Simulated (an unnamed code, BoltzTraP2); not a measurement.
# Band extrema and thermoelectric coefficients of K3TeCl (invented, antiperovskite type)

How do electrons and holes move in K3TeCl (invented, antiperovskite type)? Find the band edges, their curvature and the transport coefficients against doping.

Method: DFT PBE, scalar-relativistic, plane waves, PAW, in the unnamed code.

## 1. The structure

It takes space group Pm-3m (No. 221, cubic). Conventional cell: a = 7.180 Å, b = 7.180 Å, c = 7.180 Å, α = 90.00°, β = 90.00°, γ = 90.00°. Te has 6 K at 3.59 Å nearest. K has 2 Te at 3.59 Å nearest. Farther neighbours and most contacts between anions are not listed.

## 2. A first look on a coarse mesh

A coarse mesh with broad smearing shows cheaply whether there is a gap and how far the cell is from rest. The later settings follow from it.

input.yaml

```yaml
crystal:
  lattice:
    - [7.18, 0.0, 0.0]
    - [0.0, 7.18, 0.0]
    - [0.0, 0.0, 7.18]
  atoms:
    - { symbol: Cl, position: [0.0, 0.0, 0.0] }
    - { symbol: Te, position: [0.5, 0.5, 0.5] }
    - { symbol: K, position: [0.5, 0.5, 0.0] }
    - { symbol: K, position: [0.5, 0.0, 0.5] }
    - { symbol: K, position: [0.0, 0.5, 0.5] }
kpoints:
  mp_grid: { grid: [4, 4, 4] }
hamiltonian:
  xc: pbe
scf:
  occupations: { method: gaussian, width: 0.1 }
output:
  forces: true
  stress: true
  eigenvalues: true
```

The run is started by

```
dft run input.yaml --threads 4 --pin off --max-ram 9216MiB --backend cpu --events-out ev --progress --plain --runs-dir out
```

Numbers of over 12 decimals in the logs are rounded to 6 here.

The log of the run:

```text
Engine: dft, x86_64-unknown-linux-gnu
Pseudopotentials: kind: paw
Pseudopotential: Cl, paw, valence charge 7, recommended cutoff 420 eV (normal), Cl.paw
Pseudopotential: Te, paw, valence charge 16, recommended cutoff 420 eV (normal), Te.paw
Pseudopotential: K, paw, valence charge 9, recommended cutoff 420 eV (normal), K.paw
Functional definition: PBE
  parameter kappa = 0.804
  parameter beta = 0.066725
  exchange = pbe_x(kappa = kappa, mu = beta*pi^2/3)
  correlation = pbe_c(beta = beta)
Crystal: 5 atoms, lattice volume = 370.146 Å³
Basis set: ecut = 420 eV, 7123 PW (Γ), exchange–correlation on 96×96×96 points (8 copies of the dense FFT grid, shifted against one another)
Bands: 30, of which v1, the nominal top of the filled ones, is band 25 counted from 1 (24 counted from 0)
Symmetry: 48 space group operations
Space group: Pm-3m (ITA 221), of the structure as read, at distance tolerance 7.2e-5 Å
k-points: 10 of 64
Non-local potential: Cl, projectors of the file, l = 0: 2, l = 1: 2, l = 2: 2
Non-local potential: Te, projectors of the file, l = 0: 2, l = 1: 2, l = 2: 2, l = 3: 2
Non-local potential: K, projectors of the file, l = 0: 3, l = 1: 2, l = 2: 2
PAW form: soft (Blöchl's): semilocal exchange-correlation on the pseudo side does not see the compensation charge
PAW one-centre angular grid: Cl, 110 points (default); XC on 64 Gauss nodes
PAW one-centre angular grid: Te, 590 points (default); XC on 64 Gauss nodes
PAW one-centre angular grid: K, 110 points (default); XC on 64 Gauss nodes
Initial density: superposition of atomic densities (neutral atoms: chi_scale 0, normalization atom), corrected by the library's trained network
Initial wavefunctions: pseudopotential atomic-orbital guess
Functional: x = pbe(κ = 0.804, μ = 0.219515), c = pbe(β = 0.066725)
SCF iter   1: F=—  HF=-12677.907379 eV  |F-HF|=—  |Δ(HF+E_count)|=         —  Δρ=1.09e-3  dr2=2.09e-2  ethr=1.77e-3  ⟨swp⟩=8.2  Hψ=1580  notcnv=0
preconditioner: auto → Resta (q_TF=auto, 1.954 Å⁻¹)  ε∞=1.8  [insulator: Δε(μ)=1.984 eV  Ē_g=12.631 eV  σ=0.100 eV  W_gap=1.00  n_scr=32 (ndim 8)  ℏωp=11.3 eV  f_vac=0.425  D(μ)=0.00/eV (n_scr^D=0)  ε∞_Penn≈1.8]
SCF iter   2: F=—  HF=-12677.901913 eV  |F-HF|=—  |Δ(HF+E_count)|=   5.47e-3  Δρ=4.48e-4  dr2=1.78e-3  ethr=4.19e-5  ⟨swp⟩=2.0  Hψ=631  notcnv=0
SCF iter   3: F=—  HF=-12677.901772 eV  |F-HF|=—  |Δ(HF+E_count)|=   1.41e-4  Δρ=1.86e-4  dr2=4.99e-4  ethr=3.57e-6  ⟨swp⟩=2.5  Hψ=510  notcnv=0  defer=1
SCF iter   4: F=—  HF=-12677.901799 eV  |F-HF|=—  |Δ(HF+E_count)|=   2.73e-5  Δρ=6.52e-5  dr2=3.50e-5  ethr=9.97e-7  ⟨swp⟩=2.0  Hψ=350  notcnv=0  defer=2
SCF iter   5: F=—  HF=-12677.901802 eV  |F-HF|=—  |Δ(HF+E_count)|=   2.52e-6  Δρ=4.00e-5  dr2=8.56e-6  ethr=6.99e-8  ⟨swp⟩=2.0  Hψ=541  notcnv=0  defer=2
SCF iter   6: F=—  HF=-12677.901801 eV  |F-HF|=—  |Δ(HF+E_count)|=   1.17e-6  Δρ=9.14e-6  dr2=3.55e-7  ethr=1.71e-8  ⟨swp⟩=2.0  Hψ=371  notcnv=0  defer=2
SCF iter   7: F=-12677.901802 eV  HF=-12677.901802 eV  |F-HF|=7.10e-9  |Δ(HF+E_count)|=   1.16e-6  Δρ=2.89e-6  dr2=1.61e-8  ethr=2.00e-10  ⟨swp⟩=11.3  Hψ=1549  notcnv=0
SCF 1 converged in 7 iterations: F = -12677.901802 eV  dr2 = 1.61e-8
  greatest PAW one-centre occupation: 0.997 electrons in one spin orbital (limit 2), on the Te atom at site 1 (counted from 0), in its partial waves of l = 2
SCF converged after 7 iterations
Free energy (F): -12677.901802 eV
Harris-Foulkes:  -12677.901802 eV  (|F-HF|=7.10e-9)
Internal energy: -12677.901802 eV  (E = F + TS)
E sigma→0 (E₀):  -12677.901802 eV
Fermi energy:    0.423946 eV
--- Per-component energies (eV) ---
  E_band       = -848.044016
  E_kinetic    = 1098.060451
  E_local      = -5285.275652  (includes V_loc(G=0)·N_el)
  E_nonlocal   = -243.964656
  E_hartree    = 2382.696077
  E_xc         = -634.854770
  E_vxc        = -717.942382  (∫ρ·V_xc dr)
  E_paw        = -7667.499422  (= ΣΔE_a)
  E_vpaw       = -464.312481  (= ΣTr[D̂ρ^β])
  E_aug_tail   = -0.000108  (compensation charges beyond the density's cutoff)
  E_ewald      = -2327.063723
  E_smearing   = -0.000000  (= −TS)
  E_closure    = 0.000000  (closes the sum)
  Σ components = -12677.901802   (vs F -12677.901802, Δ=0.00e0)
--- Forces (eV/Å), atoms counted from 1 ---
  atom   1  Cl    -0.00000000     0.00000000    -0.00000000
  atom   2  Te     0.00000000    -0.00000000    -0.00000000
  atom   3  K      0.00000000     0.00000000    -0.00000000
  atom   4  K      0.00000000    -0.00000000     0.00000000
  atom   5  K      0.00000000    -0.00000000    -0.00000000
  max |Σ_I F_I| component: 1.66e-28 eV/Å
--- Stress (GPa, compression-positive) ---
       -1.263017      -0.000000       0.000000
       -0.000000      -1.263017       0.000000
        0.000000       0.000000      -1.263017
  P = ⅓ Tr σ = -1.2630 GPa (-12.630 kbar)
--- Band table (eV; the first three rows and the last of 10) ---
  k-point 0: bands = [... 21 lower, -1.0360, -0.5147, -0.5147, -0.5147, 1.3556, 3.2969, 3.2969, 4.1038, ... 1 higher]
  k-point 1: bands = [... 21 lower, -1.0299, -0.7326, -0.5302, -0.5302, 1.6781, 3.1969, 3.5082, 4.0674, ... 1 higher]
  k-point 2: bands = [... 21 lower, -1.0233, -0.9206, -0.5460, -0.5460, 2.2094, 2.6732, 4.0369, 4.0369, ... 1 higher]
  k-point 9: bands = [... 21 lower, -1.0505, -0.9242, -0.9242, -0.9242, 3.5054, 3.5054, 3.5054, 3.8009, ... 1 higher]
```

Run time: 1.2 s. Hardware: 4 threads of Intel Xeon 6975P-C (Granite Rapids), shared host; peak memory 0.68 GiB.

This step gave:

```yaml
free_energy: -12677.9018 eV
pressure: -1.263 GPa
energy_per_atom: -2535.5804 eV
volume_per_atom: 74.03 Å³
vbm_k: 0, 0, 0
cbm_k: 0, 0, 0
gap_on_the_ground_state_mesh: 1.870 eV
direct_gap_on_the_ground_state_mesh: 1.870 eV
```

The cell starts stretched (-1.3 GPa), and the mesh shows a gap of 1.87 eV.

## 3. Relaxing the structure

Gaps and masses hang on the geometry, which is therefore relaxed at this level first.

input.yaml, the sections that differ from step 2:

```yaml
scf:
  occupations: { method: gaussian, width: 0.02 }
output:
  forces: true
  stress: true
  eigenvalues: true
  write_density: true
  write_potential: true
  elf: true
  volumetric_format: npy
relax:
  adjacent_minimum: "off"
  f_tol: 0.005
  max_steps: 80
  cell: { stress_tol: 0.05 }
# crystal, kpoints, hamiltonian: as in step 2
```

The log of the run:

```text
[...]
Crystal: 5 atoms, lattice volume = 370.146 Å³
Basis set: ecut = 420 eV, 7123 PW (Γ), exchange–correlation on 96×96×96 points (8 copies of the dense FFT grid, shifted against one another)
Bands: 30, of which v1, the nominal top of the filled ones, is band 25 counted from 1 (24 counted from 0)
Symmetry: 48 space group operations
[...]
k-points: 10 of 64
[...]
SCF iter   1: F=—  HF=-12677.907395 eV  |F-HF|=—  |Δ(HF+E_count)|=         —  Δρ=1.08e-3  dr2=2.09e-2  ethr=1.77e-3  ⟨swp⟩=9.2  Hψ=1649  notcnv=0
[...]
SCF iter   7: F=-12677.901802 eV  HF=-12677.901802 eV  |F-HF|=8.86e-9  |Δ(HF+E_count)|=   1.12e-6  Δρ=1.99e-6  dr2=8.19e-9  ethr=2.00e-10  ⟨swp⟩=16.3  Hψ=2477  notcnv=0
SCF 1 converged in 7 iterations: F = -12677.901802 eV  dr2 = 8.19e-9
[...]
relax step   1: F+E_penalty+E_count = -12677.90180167 eV  Δ(F+E_penalty+E_count) = +0.000e0 eV  max|allowed force component| = 3.042e-29 eV/Å  Δτ_max = 0.0000 Å  P = -1.263 GPa  Ω = 370.146 Å³  (7 SCF iters, dr2 threshold 1.00e-7 eV, accepted)
Crystal: 5 atoms, lattice volume = 355.091 Å³
Basis set: ecut = 420 eV, 6979 PW (Γ), exchange–correlation on 96×96×96 points (8 copies of the dense FFT grid, shifted against one another)
[...]
iter 1 solved again at ethr=2.66e-5 eV; its pass at ethr=3.10e-3 eV (dr2=1.33e-2 eV) is discarded
[...]
SCF iter   6: F=-12678.016165 eV  HF=-12678.016165 eV  |F-HF|=3.28e-8  |Δ(HF+E_count)|=   1.97e-6  Δρ=4.34e-6  dr2=2.10e-7  ethr=1.00e-9  ⟨swp⟩=13.7  Hψ=2457  notcnv=0
SCF 2 converged in 6 iterations: F = -12678.016165 eV  dr2 = 2.10e-7
[...]
relax step   2: F+E_penalty+E_count = -12678.01616521 eV  Δ(F+E_penalty+E_count) = -1.144e-1 eV  max|allowed force component| = 8.875e-30 eV/Å  Δτ_max = 0.0000 Å  P = -1.161 GPa  Ω = 355.091 Å³  energy of the carried Pulay correction = +2.106e-4 eV  (6 SCF iters, dr2 threshold 5.00e-7 eV, accepted)
Crystal: 5 atoms, lattice volume = 304.995 Å³
Basis set: ecut = 420 eV, 6031 PW (Γ), exchange–correlation on 96×96×96 points (8 copies of the dense FFT grid, shifted against one another)
[...]
SCF iter   7: F=-12678.291991 eV  HF=-12678.291991 eV  |F-HF|=1.93e-7  |Δ(HF+E_count)|=   1.11e-6  Δρ=3.83e-6  dr2=8.12e-8  ethr=1.00e-9  ⟨swp⟩=16.0  Hψ=2547  notcnv=0
SCF 3 converged in 7 iterations: F = -12678.291991 eV  dr2 = 8.12e-8
relax step   3: F+E_penalty+E_count = -12678.29199120 eV  Δ(F+E_penalty+E_count) = -2.758e-1 eV  max|allowed force component| = 1.204e-29 eV/Å  Δτ_max = 0.0000 Å  P = -0.493 GPa  Ω = 304.995 Å³  energy of the carried Pulay correction = +9.793e-4 eV  (7 SCF iters, dr2 threshold 5.00e-7 eV, accepted)
[...]
relax step   4: F+E_penalty+E_count = -12678.31686971 eV  Δ(F+E_penalty+E_count) = -2.488e-2 eV  max|allowed force component| = 2.204e-29 eV/Å  Δτ_max = 0.0000 Å  P = +0.290 GPa  Ω = 276.348 Å³  energy of the carried Pulay correction = +1.473e-3 eV  (6 SCF iters, dr2 threshold 5.00e-7 eV, accepted)
[...]
relax step   5: F+E_penalty+E_count = -12678.32442305 eV  Δ(F+E_penalty+E_count) = -7.553e-3 eV  max|allowed force component| = 1.446e-29 eV/Å  Δτ_max = 0.0000 Å  P = -0.031 GPa  Ω = 286.309 Å³  energy of the carried Pulay correction = +1.296e-3 eV  (6 SCF iters, dr2 threshold 2.10e-7 eV, accepted)
Basis set: ecut = 420 eV, 5575 PW (Γ), exchange–correlation on 90×90×90 points (8 copies of the dense FFT grid, shifted against one another)
[...]
SCF iter   6: F=-12678.323537 eV  HF=-12678.323537 eV  |F-HF|=8.91e-11  |Δ(HF+E_count)|=  1.60e-10  Δρ=5.16e-8  dr2=1.23e-11  ethr=1.00e-12  ⟨swp⟩=6.1  Hψ=1289  notcnv=0
SCF 6 converged in 6 iterations: F = -12678.323537 eV  dr2 = 1.23e-11
relax step   6: F+E_penalty+E_count = -12678.32353682 eV  Δ(F+E_penalty+E_count) = +8.862e-4 eV  max|allowed force component| = 1.440e-29 eV/Å  Δτ_max = 0.0000 Å  P = -0.033 GPa  Ω = 286.309 Å³  stress off target by 3.32e-2 GPa  SCF on the basis re-selected at this cell (its energy is not comparable with the rows above)  (6 SCF iters)
basis re-selected at this cell: Δ(F+E_penalty+E_count) = +8.862e-4 eV, ΔP = -0.002 GPa vs the last step (what re-selecting the basis moved, of the pressure what is left beyond the Pulay correction that the steps carried, after the strain that the cell walked since its last selection, with what the two solves' SCF thresholds leave and, on support functions, any second-order correction that the steps lacked; it is no measure of the basis error at this ecutwfc). The dense FFT grid was sized anew with the basis: this SCF ran on 45×45×45 points, the steps before it on 48×48×48, so part of this shift can come from that change (see relax.cell in the input reference). [rest of the remark cut]
SCF converged after 6 iterations
Free energy (F): -12678.323537 eV
[...]
Internal energy: -12678.323537 eV  (E = F + TS)
E sigma→0 (E₀):  -12678.323537 eV
Fermi energy:    1.537737 eV
[...]
--- Stress (GPa, compression-positive) ---
       -0.033212      -0.000000      -0.000000
       -0.000000      -0.033212       0.000000
       -0.000000       0.000000      -0.033212
  P = ⅓ Tr σ = -0.0332 GPa (-0.332 kbar)
--- Band table (eV; the first three rows and the last of 10) ---
  k-point 0: bands = [... 21 lower, -0.3877, 0.5383, 0.5383, 0.5383, 2.5370, 4.6250, 4.6250, 5.1786, ... 1 higher]
  k-point 1: bands = [... 21 lower, -0.3815, 0.1900, 0.5071, 0.5071, 2.9454, 4.6011, 4.8846, 5.2496, ... 1 higher]
  k-point 2: bands = [... 21 lower, -0.3750, -0.1035, 0.4762, 0.4762, 3.7094, 3.9377, 5.3179, 5.3179, ... 1 higher]
  k-point 9: bands = [... 21 lower, -0.4181, -0.1380, -0.1380, -0.1380, 4.9213, 4.9213, 4.9213, 5.2148, ... 1 higher]
--- Relaxed structure (5 steps of the walk, 5 accepted, 1 SCFs on fresh bases) ---
  F+E_penalty+E_count = -12678.32353682 eV   max|allowed force component| = 1.440e-29 eV/Å   (the final SCF, on the basis selected at the relaxed cell)
  cell:  # Å, volume = 286.3086 Å³
    - [6.590901, 0, 0]
    - [0, 6.590901, 0]
    - [0, 0, 6.590901]
  atoms:
    - { symbol: Cl, position: [0, 0, 0] }
    - { symbol: Te, position: [0.5, 0.5, 0.5] }
    - { symbol: K, position: [0.5, 0.5, 0] }
    - { symbol: K, position: [0.5, 0, 0.5] }
    - { symbol: K, position: [0, 0.5, 0.5] }
```

Run time: 6.9 s. Hardware: 4 threads; peak memory 0.73 GiB; 25 s of CPU time.

Step by step:

```csv
step,energy less that of the first step (eV),largest force component (eV/Å),pressure (GPa),volume (Å³)
1,0.0000,0.0000,-1.26,370.15
2,-0.1144,0.0000,-1.16,355.09
3,-0.3902,0.0000,-0.49,304.99
4,-0.4151,0.0000,0.29,276.35
5,-0.4226,0.0000,-0.03,286.31
6*,-0.4217,0.0000,-0.03,286.31
```

Relaxation steps marked * repeat the geometry before them on a plane-wave basis chosen anew for their cell, so energy and pressure can jump there.

The run keeps the 48 symmetry operations that it works with, so distortions that break them were not tested.

```
conventional cell, symmetrised  before  after   change
                         a (Å)   7.180  6.591   -8.2 %
                         b (Å)   7.180  6.591   -8.2 %
                         c (Å)   7.180  6.591   -8.2 %
              volume (Å³/atom)   74.03  57.26  -22.6 %
```

Final coordinates:

```cif
data_structure
_symmetry_space_group_name_H-M 'P 1'
_symmetry_Int_Tables_number 1
_cell_length_a 6.5909
_cell_length_b 6.5909
_cell_length_c 6.5909
_cell_angle_alpha 90.000
_cell_angle_beta 90.000
_cell_angle_gamma 90.000
_cell_volume 286.31
loop_
_atom_site_label
_atom_site_type_symbol
_atom_site_fract_x
_atom_site_fract_y
_atom_site_fract_z
_atom_site_occupancy
Cl1 Cl 0.00000 0.00000 0.00000 1
Te2 Te 0.50000 0.50000 0.50000 1
K3 K 0.50000 0.50000 0.00000 1
K4 K 0.50000 0.00000 0.50000 1
K5 K 0.00000 0.50000 0.50000 1
```

Numbers from this step:

| Item | Value |
| --- | --- |
| free energy | -12678.3235 eV |
| pressure | -0.03321 GPa |
| energy per atom | -2535.6647 eV |
| volume per atom | 57.26 Å³ |
| gap on the ground-state mesh | 1.999 eV |
| direct gap on the ground-state mesh | 1.999 eV |

Electrostatic potential energy in the ac plane at fractional y = 0.500, with atoms of Te and K within 0.2 Å of it. With pseudopotentials it is smooth inside the atoms' cores, unlike the true potential.

Values in eV, 10 rows by 16 columns, each cell a mean:
```
  4   4   4   3   2  -2 -16 -34 -36 -26  -7   1   3   4   4   4
  4   4   4   4   3   2   0  -4  -5  -2   1   3   4   4   4   4
  2   2   3   4   5   4   4   2   2   3   4   5   4   4   3   2
-14  -7   0   3   4   2  -6 -10 -10  -9  -1   4   4   2  -3 -12
-41 -33  -8   1   3  -5 -11   4   5  -2 -12   1   3  -2 -21 -39
-37 -26  -6   2   3  -3 -12  -1   1  -7 -10   2   3  -1 -16 -34
 -6  -2   1   3   4   4  -1  -6  -8  -4   2   4   4   2   0  -4
  3   3   3   4   4   4   3   2   2   3   4   4   4   4   3   3
  4   4   4   4   3   1  -3 -11 -14  -7   0   2   3   4   4   4
  5   4   4   3   2  -3 -21 -39 -40 -32  -9   0   3   4   4   5
```
Columns run along a (6.6 Å; values clipped at the 3rd and 97th percentile), rows up along c (6.6 Å). Atoms in or near the plane, at fractional coordinates: Te at (0.50, 0.50), K at (0.50, 0.00), K at (0.00, 0.50).

Valence density in the ac plane at fractional y = 0.500, with atoms of Te and K within 0.2 Å of it. It is the smooth field of the valence electrons, not physical close to the nuclei.

Ten steps, logarithmic in the rise over the least value, from '_' (0 e/Å³) to '@' (14 e/Å³), each cell a mean:
```
____________::++####**==..__________
____________..--++++==::____________
______________..::--::..____________
________________......______________
______________..........____________
....________..::::::::....________..
==--::____..::--======--....__..::==
**++--......--++##%%##==::....::==**
##**==::..::--**@@@@%%==::....--++##
##**==....::--**%%@@##==::....::++##
++==::......::==****++--::..__..--++
--::..____....::------::..______..::
____________....::::....____________
______________........______________
______________....::..______________
____________..::====--::____________
____________::==****++--..__________
____________--++####**==..__________
```
Columns run along a (6.6 Å), rows up along c (6.6 Å). Atoms in or near the plane, at fractional coordinates: Te at (0.50, 0.50), K at (0.50, 0.00), K at (0.00, 0.50).

ELF in the ac plane at fractional y = 0.500, with atoms of Te and K within 0.2 Å of it. It is the smooth field of the valence electrons, not physical close to the nuclei.

Values, 10 rows by 16 columns, each cell a mean:
```
0.00 0.00 0.00 0.00 0.07 0.44 0.79 0.83 0.81 0.84 0.65 0.21 0.02 0.00 0.00 0.00
0.00 0.00 0.01 0.03 0.04 0.07 0.21 0.36 0.40 0.29 0.12 0.05 0.04 0.02 0.00 0.00
0.15 0.07 0.02 0.11 0.40 0.50 0.49 0.48 0.47 0.49 0.50 0.48 0.25 0.04 0.03 0.12
0.78 0.64 0.22 0.09 0.53 0.74 0.65 0.53 0.49 0.58 0.71 0.70 0.26 0.08 0.46 0.74
0.74 0.86 0.60 0.11 0.51 0.65 0.40 0.10 0.05 0.24 0.55 0.68 0.23 0.27 0.82 0.81
0.81 0.85 0.52 0.10 0.51 0.68 0.46 0.21 0.15 0.33 0.59 0.69 0.23 0.22 0.77 0.84
0.62 0.44 0.11 0.10 0.53 0.74 0.71 0.63 0.61 0.66 0.74 0.69 0.28 0.05 0.27 0.57
0.04 0.02 0.01 0.10 0.27 0.31 0.29 0.28 0.28 0.28 0.30 0.30 0.19 0.03 0.01 0.03
0.00 0.00 0.01 0.01 0.02 0.13 0.40 0.59 0.63 0.51 0.25 0.05 0.02 0.01 0.00 0.00
0.00 0.00 0.00 0.01 0.10 0.54 0.84 0.80 0.74 0.85 0.74 0.28 0.02 0.00 0.00 0.00
```
Columns run along a (6.6 Å), rows up along c (6.6 Å). Atoms in or near the plane, at fractional coordinates: Te at (0.50, 0.50), K at (0.50, 0.00), K at (0.00, 0.50).

## 4. Relaxation

This relaxation starts from the cell in which the run before ended, with a plane-wave basis chosen for that cell.

input.yaml: that of step 3 with these lines changed.

```diff
@@ -2,5 +2,5 @@
   lattice:
-    - [7.18, 0.0, 0.0]
-    - [0.0, 7.18, 0.0]
-    - [0.0, 0.0, 7.18]
+    - [6.5909014946, 0.0, 0.0]
+    - [0.0, 6.5909014946, 0.0]
+    - [0.0, 0.0, 6.5909014946]
   atoms:
```

The log of the run:

```text
[...]
Crystal: 5 atoms, lattice volume = 286.309 Å³
Basis set: ecut = 420 eV, 5575 PW (Γ), exchange–correlation on 90×90×90 points (8 copies of the dense FFT grid, shifted against one another)
Bands: 30, of which v1, the nominal top of the filled ones, is band 25 counted from 1 (24 counted from 0)
Symmetry: 48 space group operations
[...]
k-points: 10 of 64
[...]
--- Relaxed structure (1 steps of the walk, 1 accepted, 1 SCFs on fresh bases) ---
[...]
cell:  # Å, volume = 286.3086 Å³
    - [6.5909014946, 0.0, 0.0]
    - [0.0, 6.5909014946, 0.0]
    - [0.0, 0.0, 6.5909014946]
  atoms:
    - { symbol: Cl, position: [0.0, 0.0, 0.0] }
    - { symbol: Te, position: [0.5, 0.5, 0.5] }
    - { symbol: K, position: [0.5, 0.5, 0.0] }
    - { symbol: K, position: [0.5, 0.0, 0.5] }
    - { symbol: K, position: [0.0, 0.5, 0.5] }
[key lines of the parts left out:]
SCF converged after 5 iterations
Free energy (F): -12678.323537 eV
Fermi energy:    1.537736 eV
P = ⅓ Tr σ = -0.0332 GPa (-0.332 kbar)
```

The job ended after 2.1 s (4 threads; peak memory 0.63 GiB).

Little changed from the start: no atom moved by 0.005 Å and no cell edge by 0.1 %.

(Continued in part 2 of 3.)

[Launcher and loader lines and one remark on files are left out of these logs.]

[Logs are printed without paths, hosts, clocks, repeated set-up lines and the standing remarks that a program may print on its own settings, such as how far it seeks lower states.]

[Hosts, paths, dates, database ids (printed as entryN), source tags and the programs' standing remarks are cut or masked in the printed files.]
